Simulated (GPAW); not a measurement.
An input for GPAW 26.7.0 (PtSe2 (1T monolayer)):

```python
import json
import numpy as np
from gpaw.mpi import world
from gpaw.response.g0w0 import G0W0

gw = G0W0('full.gpw',
    filename='gw',
    kpts=[0, 3],
    bands=(12, 16),
    ecut=48,
    nbands=124,
    truncation='2D',
    integrate_gamma='sphere',
    q0_correction=True,
    frequencies={'type': 'nonlinear', 'domega0': 0.15, 'omega2': 15.0},
    eta=0.1,
    nblocksmax=True)
gw.calculate()
res = {mode: {k: v for k, v in r.items() if k != 'sigma_eskwn'}
       for mode, r in gw.all_results.items()}

if world.rank == 0:
    with open('result.json', 'w') as f:
        json.dump(res, f, default=lambda x: x.tolist())
```

```sh
mpirun -n 4 gpaw python run.py
```

The stored states that it reads are on a 9×9×1 mesh. The cell holds 3 atoms: 1 Pt and 2 Se. Cell: a = 3.669 Å, b = 3.669 Å, c = 14.100 Å, α = 90.0°, β = 90.0°, γ = 120.0°. Vacuum lies along c.

How long will it take on 4 MPI ranks of Arm Neoverse V1, shared host, and how much memory?

It took 2.6 min; on shared hardware allow 77 s to 5.2 min. Peak host memory was 2.0 GiB.

The screening grows as filled bands × empty bands × pairs of k points, times the square of the screening basis for the matrix.

[Paths, hosts, dates, memory and timing lines, banners, echoed tables and standing remarks are left out of the program output.]

[Logs are printed without paths, hosts, clocks, repeated set-up lines and the standing remarks that a program may print on its own settings, such as how far it seeks lower states.]

[Runs of the session that timed out or met a known fault of the program may be left out.]

[Hosts, paths, dates, database ids (printed as entryN), source tags and the programs' standing remarks are cut or masked in the printed files.]
